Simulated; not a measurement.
# NbRe2 in the C11b ordering: electron–phonon coupling and resistivity

Aim: how strongly do electrons couple to phonons in NbRe2 in the C11b ordering, and what resistivity does that give?

Calculated with an electronic-structure code; DFT PBEsol, scalar-relativistic, plane waves, PAW.

The structure was built from a prototype and need not be the compound's stable phase.

**1. The starting structure**

It takes space group I4/mmm (No. 139, tetragonal). Conventional cell: a = 3.161 Å, b = 3.161 Å, c = 9.483 Å, α = 90.00°, β = 90.00°, γ = 90.00°. Nb has 8 Re at 2.74 Å nearest. Nearest to Re lie 4 Nb at 2.74 Å and 4 Re at 2.74 Å. Farther neighbours are not listed.

**2. Relaxation**

Lattice constant and positions set the bands and the force constants, so the cell is relaxed first.

File input.yaml:

```yaml
crystal:
  lattice:
    - [3.16094, 0.0, 0.0]
    - [0.0, 3.16094, 0.0]
    - [1.58047, 1.58047, 4.74141]
  atoms:
    - { symbol: Nb, position: [0.0, 0.0, 0.0] }
    - { symbol: Re, position: [0.66666667, 0.66666667, 0.66666667] }
    - { symbol: Re, position: [0.33333333, 0.33333333, 0.33333333] }
kpoints:
  mp_grid: { grid: [10, 10, 10] }
hamiltonian:
  xc: pbesol
scf:
  occupations: { method: gaussian, width: 0.1 }
output:
  forces: true
  stress: true
  eigenvalues: true
relax:
  adjacent_minimum: "off"
  f_tol: 0.005
  max_steps: 80
  cell: { stress_tol: 0.05 }
```

Launch:

```
> dft run input.yaml --threads 4 --pin off --max-ram 8192MiB --backend cpu --events-out ev --progress --plain --runs-dir out
```

Numbers of over 12 decimals in the logs are rounded to 6 here.

The log of the run:

```text
Engine: dft, x86_64-unknown-linux-gnu
Pseudopotentials: kind: paw
Pseudopotential: Nb, paw, valence charge 13, recommended cutoff 420 eV (normal), Nb.paw
Pseudopotential: Re, paw, valence charge 15, recommended cutoff 420 eV (normal), Re.paw
Functional definition: PBEsol
  exchange = pbesol_x
  correlation = pbesol_c
Crystal: 3 atoms, lattice volume = 47.374 Å³
Basis set: ecut = 420 eV, 963 PW (Γ), exchange–correlation on 48×48×72 points (8 copies of the dense FFT grid, shifted against one another)
Bands: 26, of which v1, the nominal top of the filled ones, is band 22 counted from 1 (21 counted from 0)
Symmetry: 16 space group operations
Space group: I4/mmm (ITA 139), of the structure as read, at distance tolerance 3.6e-5 Å
k-points: 102 of 1000
Non-local potential: Nb, projectors of the file, l = 0: 3, l = 1: 2, l = 2: 2, l = 3: 1
Non-local potential: Re, projectors of the file, l = 0: 3, l = 1: 2, l = 2: 2, l = 3: 1
PAW form: soft (Blöchl's): semilocal exchange-correlation on the pseudo side does not see the compensation charge
PAW frozen core: Nb, regenerated for the run's functional, and the local potential with it (the file was generated under x = pbe(κ = 0.804, μ = 0.219515), c = pbe(β = 0.066725))
PAW frozen core: Re, regenerated for the run's functional, and the local potential with it (the file was generated under x = pbe(κ = 0.804, μ = 0.219515), c = pbe(β = 0.066725))
PAW one-centre angular grid: Nb, 590 points (default); XC on 64 Gauss nodes
PAW one-centre angular grid: Re, 590 points (default); XC on 64 Gauss nodes
Initial density: superposition of atomic densities (neutral atoms: chi_scale 0, normalization atom), corrected by the library's trained network
Initial wavefunctions: pseudopotential atomic-orbital guess
Functional: x = pbesol(κ = 0.804, μ = 0.123457), c = pbesol(β = 0.046)
SCF iter   1: F=—  HF=-25969.976995 eV  |F-HF|=—  |Δ(HF+E_count)|=         —  Δρ=4.93e-3  dr2=5.98e-3  ethr=1.77e-3  ⟨swp⟩=4.9  Hψ=9723  notcnv=0
preconditioner: auto → Kerker (q_TF=auto, 2.685 Å⁻¹)  [metal: Δε(μ)=0.009 eV  Ē_g=4.869 eV  σ=0.100 eV  W_gap=0.05  n_scr=12 (ndim 8)  ℏωp=23.5 eV  f_vac=0.000  D(μ)=2.75/eV (n_scr^D=32)]
SCF iter   2: F=—  HF=-25969.977561 eV  |F-HF|=—  |Δ(HF+E_count)|=   5.66e-4  Δρ=2.80e-3  dr2=1.98e-3  ethr=1.39e-5  ⟨swp⟩=1.8  Hψ=3979  notcnv=0
SCF iter   3: F=—  HF=-25969.977219 eV  |F-HF|=—  |Δ(HF+E_count)|=   3.42e-4  Δρ=2.00e-4  dr2=1.26e-5  ethr=4.61e-6  ⟨swp⟩=2.0  Hψ=3578  notcnv=0
SCF iter   4: F=—  HF=-25969.977214 eV  |F-HF|=—  |Δ(HF+E_count)|=   5.13e-6  Δρ=4.17e-5  dr2=6.14e-7  ethr=2.93e-8  ⟨swp⟩=2.5  Hψ=4235  notcnv=0
iter 5 did not close the SCF: its close was put off for the readings that it lacked (scf_convergence_deferred on its scf_iter line)
SCF iter   5: F=-25969.977214 eV  HF=-25969.977214 eV  |F-HF|=2.84e-8  |Δ(HF+E_count)|=   1.09e-7  Δρ=8.28e-6  dr2=4.56e-8  ethr=1.43e-9  ⟨swp⟩=2.2  Hψ=3875  notcnv=0
SCF iter   6: F=-25969.977214 eV  HF=-25969.977214 eV  |F-HF|=9.75e-10  |Δ(HF+E_count)|=   7.94e-9  Δρ=1.73e-6  dr2=1.65e-9  ethr=1.06e-10  ⟨swp⟩=3.0  Hψ=8479  notcnv=0
SCF 1 converged in 6 iterations: F = -25969.977214 eV  dr2 = 1.65e-9
  greatest PAW one-centre occupation: 0.999 electrons in one spin orbital (limit 2), on the Re atom at site 2 (counted from 0), in its partial waves of l = 0
relax step   1: F+E_penalty+E_count = -25969.97721361 eV  Δ(F+E_penalty+E_count) = +0.000e0 eV  max|allowed force component| = 3.882e-2 eV/Å  Δτ_max = 0.0000 Å  P = -5.315 GPa  Ω = 47.374 Å³  (6 SCF iters, dr2 threshold 1.00e-7 eV, accepted)
Crystal: 3 atoms, lattice volume = 44.278 Å³
Basis set: ecut = 420 eV, 891 PW (Γ), exchange–correlation on 48×48×72 points (8 copies of the dense FFT grid, shifted against one another)
Initial density: handed on by an earlier stage of this run
Initial wavefunctions: those handed on with the density
iter 1 solved again at ethr=2.59e-5 eV; its pass at ethr=3.10e-3 eV (dr2=1.12e-2 eV) is discarded
SCF iter   1: F=—  HF=-25969.873965 eV  |F-HF|=—  |Δ(HF+E_count)|=         —  Δρ=4.58e-3  dr2=1.12e-2  ethr=2.59e-5  ⟨swp⟩=1.4  Hψ=14041  notcnv=0
preconditioner: auto → Kerker (q_TF=auto, 2.715 Å⁻¹)  [metal: Δε(μ)=0.003 eV  Ē_g=5.235 eV  σ=0.100 eV  W_gap=0.02  n_scr=10 (ndim 8)  ℏωp=24.3 eV  f_vac=0.000  D(μ)=2.65/eV (n_scr^D=32)]
SCF iter   2: F=—  HF=-25969.873508 eV  |F-HF|=—  |Δ(HF+E_count)|=   4.56e-4  Δρ=2.42e-3  dr2=2.69e-3  ethr=2.59e-5  ⟨swp⟩=1.4  Hψ=2717  notcnv=0
SCF iter   3: F=—  HF=-25969.873366 eV  |F-HF|=—  |Δ(HF+E_count)|=   1.42e-4  Δρ=3.51e-4  dr2=5.04e-5  ethr=6.27e-6  ⟨swp⟩=2.0  Hψ=3260  notcnv=0
SCF iter   4: F=—  HF=-25969.873357 eV  |F-HF|=—  |Δ(HF+E_count)|=   9.42e-6  Δρ=5.40e-5  dr2=1.81e-6  ethr=1.17e-7  ⟨swp⟩=2.0  Hψ=3628  notcnv=0
iter 5 did not close the SCF: its close was put off for the readings that it lacked (scf_convergence_deferred on its scf_iter line)
SCF iter   5: F=-25969.873356 eV  HF=-25969.873356 eV  |F-HF|=1.79e-8  |Δ(HF+E_count)|=   4.47e-7  Δρ=8.73e-6  dr2=3.62e-8  ethr=4.22e-9  ⟨swp⟩=2.3  Hψ=3964  notcnv=0
SCF iter   6: F=-25969.873356 eV  HF=-25969.873356 eV  |F-HF|=1.76e-9  |Δ(HF+E_count)|=   5.01e-9  Δρ=2.56e-6  dr2=3.10e-9  ethr=8.41e-11  ⟨swp⟩=1.9  Hψ=8109  notcnv=0
SCF 2 converged in 6 iterations: F = -25969.873356 eV  dr2 = 3.10e-9
relax step   2: F+E_penalty+E_count = -25969.87335608 eV  Δ(F+E_penalty+E_count) = +1.039e-1 eV  max|allowed force component| = 1.366e-1 eV/Å  Δτ_max = 0.0043 Å  P = +17.533 GPa  Ω = 44.278 Å³  energy of the carried Pulay correction = +2.020e-3 eV  (6 SCF iters, dr2 threshold 3.00e-7 eV, rejected (line search))
Crystal: 3 atoms, lattice volume = 46.616 Å³
Basis set: ecut = 420 eV, 915 PW (Γ), exchange–correlation on 48×48×72 points (8 copies of the dense FFT grid, shifted against one another)
iter 1 solved again at ethr=1.77e-5 eV; its pass at ethr=3.10e-3 eV (dr2=7.62e-3 eV) is discarded
SCF iter   1: F=—  HF=-25969.992102 eV  |F-HF|=—  |Δ(HF+E_count)|=         —  Δρ=3.61e-3  dr2=7.87e-3  ethr=1.77e-5  ⟨swp⟩=1.1  Hψ=13675  notcnv=0
preconditioner: auto → Kerker (q_TF=auto, 2.692 Å⁻¹)  [metal: Δε(μ)=0.013 eV  Ē_g=4.947 eV  σ=0.100 eV  W_gap=0.08  n_scr=12 (ndim 8)  ℏωp=23.7 eV  f_vac=0.000  D(μ)=2.71/eV (n_scr^D=32)]
SCF iter   2: F=—  HF=-25969.991744 eV  |F-HF|=—  |Δ(HF+E_count)|=   3.58e-4  Δρ=1.88e-3  dr2=1.81e-3  ethr=1.77e-5  ⟨swp⟩=1.4  Hψ=2719  notcnv=0
SCF iter   3: F=—  HF=-25969.991649 eV  |F-HF|=—  |Δ(HF+E_count)|=   9.51e-5  Δρ=2.90e-4  dr2=3.66e-5  ethr=4.22e-6  ⟨swp⟩=2.1  Hψ=3282  notcnv=0
SCF iter   4: F=—  HF=-25969.991635 eV  |F-HF|=—  |Δ(HF+E_count)|=   1.31e-5  Δρ=4.41e-5  dr2=1.37e-6  ethr=8.51e-8  ⟨swp⟩=2.0  Hψ=3613  notcnv=0
SCF iter   5: F=—  HF=-25969.991640 eV  |F-HF|=—  |Δ(HF+E_count)|=   4.43e-6  Δρ=7.75e-6  dr2=3.11e-8  ethr=3.19e-9  ⟨swp⟩=2.2  Hψ=3843  notcnv=0
SCF iter   6: F=—  HF=-25969.991640 eV  |F-HF|=—  |Δ(HF+E_count)|=   4.07e-9  Δρ=2.21e-6  dr2=2.57e-9  ethr=7.23e-11  ⟨swp⟩=2.0  Hψ=3576  notcnv=0
SCF iter   7: F=—  HF=-25969.991640 eV  |F-HF|=—  |Δ(HF+E_count)|=  3.49e-10  Δρ=3.06e-7  dr2=5.53e-11  ethr=5.99e-12  ⟨swp⟩=2.0  Hψ=3563  notcnv=0
SCF iter   8: F=-25969.991640 eV  HF=-25969.991640 eV  |F-HF|=0.00e0  |Δ(HF+E_count)|=    0.00e0  Δρ=3.53e-8  dr2=4.90e-13  ethr=1.00e-12  ⟨swp⟩=5.1  Hψ=10804  notcnv=0
SCF 3 converged in 8 iterations: F = -25969.991640 eV  dr2 = 4.90e-13
relax step   3: F+E_penalty+E_count = -25969.99163986 eV  Δ(F+E_penalty+E_count) = -1.443e-2 eV  max|allowed force component| = 5.670e-3 eV/Å  Δτ_max = 0.0010 Å  P = -0.452 GPa  Ω = 46.616 Å³  energy of the carried Pulay correction = +4.825e-4 eV  (8 SCF iters, accepted)
[...]
relax step   4: F+E_penalty+E_count = -25969.99178153 eV  Δ(F+E_penalty+E_count) = -1.417e-4 eV  max|allowed force component| = 1.563e-3 eV/Å  Δτ_max = 0.0002 Å  P = +0.009 GPa  Ω = 46.547 Å³  energy of the carried Pulay correction = +5.264e-4 eV  (6 SCF iters, dr2 threshold 3.00e-7 eV, accepted)
[...]
relax step   5: F+E_penalty+E_count = -25969.99178434 eV  Δ(F+E_penalty+E_count) = -2.816e-6 eV  max|allowed force component| = 1.222e-3 eV/Å  Δτ_max = 0.0000 Å  P = +0.019 GPa  Ω = 46.546 Å³  energy of the carried Pulay correction = +5.273e-4 eV  (6 SCF iters, dr2 threshold 1.14e-8 eV, accepted)
Initial wavefunctions: pseudopotential atomic-orbital guess (no wavefunctions were taken with the density)
iter 1 solved again at ethr=5.65e-9 eV; its pass at ethr=3.10e-3 eV (dr2=2.43e-6 eV) is discarded
SCF iter   1: F=—  HF=-25969.991284 eV  |F-HF|=—  |Δ(HF+E_count)|=         —  Δρ=5.27e-5  dr2=1.70e-7  ethr=5.65e-9  ⟨swp⟩=3.9  Hψ=18194  notcnv=0
SCF iter   2: F=—  HF=-25969.991279 eV  |F-HF|=—  |Δ(HF+E_count)|=   5.08e-6  Δρ=2.74e-5  dr2=4.43e-8  ethr=3.96e-10  ⟨swp⟩=1.2  Hψ=3089  notcnv=0
SCF iter   3: F=—  HF=-25969.991279 eV  |F-HF|=—  |Δ(HF+E_count)|=   4.07e-9  Δρ=1.16e-6  dr2=2.09e-10  ethr=1.03e-10  ⟨swp⟩=2.2  Hψ=3797  notcnv=0
iter 4 did not close the SCF: its close was put off for the readings that it lacked (scf_convergence_deferred on its scf_iter line)
SCF iter   4: F=-25969.991279 eV  HF=-25969.991279 eV  |F-HF|=1.09e-11  |Δ(HF+E_count)|=  3.27e-11  Δρ=1.82e-7  dr2=1.79e-11  ethr=1.00e-12  ⟨swp⟩=2.1  Hψ=3973  notcnv=0
iter 5 did not close the SCF: its close was put off for the readings that it lacked (scf_convergence_deferred on its scf_iter line)
SCF iter   5: F=-25969.991279 eV  HF=-25969.991279 eV  |F-HF|=3.64e-12  |Δ(HF+E_count)|=  7.28e-12  Δρ=6.56e-8  dr2=2.32e-12  ethr=1.00e-12  ⟨swp⟩=1.0  Hψ=2652  notcnv=0
iter 6 did not close the SCF: its close was put off for the readings that it lacked (scf_convergence_deferred on its scf_iter line)
SCF iter   6: F=-25969.991279 eV  HF=-25969.991279 eV  |F-HF|=7.28e-12  |Δ(HF+E_count)|=    0.00e0  Δρ=7.66e-9  dr2=3.41e-14  ethr=1.00e-12  ⟨swp⟩=1.0  Hψ=2652  notcnv=0
iter 7 did not close the SCF: its close was put off for the readings that it lacked (scf_convergence_deferred on its scf_iter line)
SCF iter   7: F=-25969.991279 eV  HF=-25969.991279 eV  |F-HF|=3.64e-12  |Δ(HF+E_count)|=  3.64e-12  Δρ=1.04e-9  dr2=7.41e-16  ethr=1.00e-12  ⟨swp⟩=1.0  Hψ=2652  notcnv=0
SCF iter   8: F=-25969.991279 eV  HF=-25969.991279 eV  |F-HF|=1.09e-11  |Δ(HF+E_count)|=  7.28e-12  Δρ=2.44e-10  dr2=3.01e-17  ethr=1.00e-12  ⟨swp⟩=1.9  Hψ=6319  notcnv=0
SCF 6 converged in 8 iterations: F = -25969.991279 eV  dr2 = 3.01e-17
relax step   6: F+E_penalty+E_count = -25969.99127925 eV  Δ(F+E_penalty+E_count) = +5.051e-4 eV  max|allowed force component| = 1.176e-3 eV/Å  Δτ_max = 0.0000 Å  P = +0.018 GPa  Ω = 46.546 Å³  stress off target by 3.51e-2 GPa  SCF on the basis re-selected at this cell (its energy is not comparable with the rows above)  (8 SCF iters)
basis re-selected at this cell: Δ(F+E_penalty+E_count) = +5.051e-4 eV, ΔP = -0.000 GPa vs the last step (what re-selecting the basis moved, of the pressure what is left beyond the Pulay correction that the steps carried, after the strain that the cell walked since its last selection, with what the two solves' SCF thresholds leave and, on support functions, any second-order correction that the steps lacked; it is no m [...]
SCF converged after 8 iterations
Free energy (F): -25969.991279 eV
Harris-Foulkes:  -25969.991279 eV  (|F-HF|=1.09e-11)
Internal energy: -25969.977759 eV  (E = F + TS)
E sigma→0 (E₀):  -25969.984519 eV
Entropy (-TS):   -0.013520 eV (-4.507 meV/atom)
Fermi energy:    22.681701 eV
--- Per-component energies (eV) ---
  E_band       = -218.355860
  E_kinetic    = 1478.502209
  E_local      = -2232.837938  (includes V_loc(G=0)·N_el)
  E_nonlocal   = 222.790916
  E_hartree    = 767.310607
  E_xc         = -977.647176
  E_vxc        = -821.518606  (∫ρ·V_xc dr)
  E_paw        = -20079.562580  (= ΣΔE_a)
  E_vpaw       = -399.913527  (= ΣTr[D̂ρ^β])
  E_aug_tail   = -0.000128  (compensation charges beyond the density's cutoff)
  E_ewald      = -5149.188903
  E_core_change = 0.655232  (= ΣΔE_core)
  E_smearing   = -0.013520  (= −TS)
  E_closure    = 0.000000  (closes the sum)
  Σ components = -25969.991279   (vs F -25969.991279, Δ=0.00e0)
--- Forces (eV/Å), atoms counted from 1 ---
  atom   1  Nb    -0.00000000    -0.00000000     0.00000000
  atom   2  Re     0.00000000     0.00000000    -0.00117607
  atom   3  Re     0.00000000     0.00000000     0.00117607
  max |Σ_I F_I| component: 4.93e-31 eV/Å
--- Stress (GPa, compression-positive) ---
        0.035088       0.000000       0.000000
        0.000000       0.035088       0.000000
        0.000000       0.000000      -0.015251
  P = ⅓ Tr σ = 0.0183 GPa (0.183 kbar)
--- Band table (eV; the first three rows and the last of 102) ---
  k-point 0: bands = [... 18 lower, 20.6206, 20.6554, 22.6066, 22.6066, 23.6489, 23.6489, 24.1100, 24.1728]
  k-point 1: bands = [... 18 lower, 20.6014, 20.6969, 22.3168, 22.3168, 23.9594, 24.0688, 24.0688, 24.1181]
  k-point 2: bands = [... 18 lower, 20.5508, 20.8179, 21.8961, 21.8961, 23.5097, 23.6995, 24.1645, 24.8694]
  k-point 101: bands = [... 18 lower, 19.6261, 21.9695, 22.6552, 23.8652, 24.0110, 24.2347, 24.3036, 25.8176]
--- Relaxed structure (5 steps of the walk, 4 accepted, 1 SCFs on fresh bases) ---
  F+E_penalty+E_count = -25969.99127925 eV   max|allowed force component| = 1.176e-3 eV/Å   (the final SCF, on the basis selected at the relaxed cell)
  cell:  # Å, volume = 46.5460 Å³
    - [3.144195, 0, 0.0]
    - [0, 3.144195, 0.0]
    - [1.572098, 1.572098, 4.708290]
  atoms:
    - { symbol: Nb, position: [0, 0, 0] }
    - { symbol: Re, position: [0.666782, 0.666782, 0.666436] }
    - { symbol: Re, position: [0.333218, 0.333218, 0.333564] }
```

Elapsed: 7.1 s, on 4 threads of Intel Xeon Platinum 8488C (Sapphire Rapids), shared host; peak memory 0.52 GiB; 26 s of CPU time.

Relaxation path:

```
step  energy less that of the first step (eV)  largest force component (eV/Å)  pressure (GPa)  volume (Å³)
   1                                   0.0000                          0.0388           -5.31        47.37
   2                                   0.1039                          0.1366           17.53        44.28
   3                                  -0.0144                          0.0057           -0.45        46.62
   4                                  -0.0146                          0.0016            0.01        46.55
   5                                  -0.0146                          0.0012            0.02        46.55
  6*                                  -0.0141                          0.0012            0.02        46.55
```

Relaxation steps marked * repeat the geometry before them on a plane-wave basis chosen anew for their cell, so energy and pressure can jump there. Relaxation step 2 was tried and not accepted.

Forces are held to the 16 operations that the run works with; a distortion that breaks them can't arise in this run.

```
conventional cell, symmetrised  before  after  change
                         a (Å)   3.161  3.144  -0.5 %
                         b (Å)   3.161  3.144  -0.5 %
                         c (Å)   9.483  9.417  -0.7 %
              volume (Å³/atom)   15.79  15.52  -1.7 %
```

The relaxed structure:

```
Nb Re
1.0
     3.14420    0.00000    0.00000
     0.00000    3.14420    0.00000
     1.57210    1.57210    4.70829
Nb Re
1 2
Direct
  0.00000 0.00000 0.00000
  0.66678 0.66678 0.66644
  0.33322 0.33322 0.33356
```

This step gave:

- pressure: 0.01831 GPa
- volume per atom: 15.52 Å³
- metallic on mesh: yes
- gap on the k-mesh: 0 eV

The largest force is now 0.0012 eV/Å and the largest stress component 0.035 GPa.

(Part 1 of 4 ends here.)

[Logs are printed without paths, hosts, clocks, repeated set-up lines and the standing remarks that a program may print on its own settings, such as how far it seeks lower states.]

[Hosts, paths, dates, database ids (printed as entryN), source tags and the programs' standing remarks are cut or masked in the printed files.]
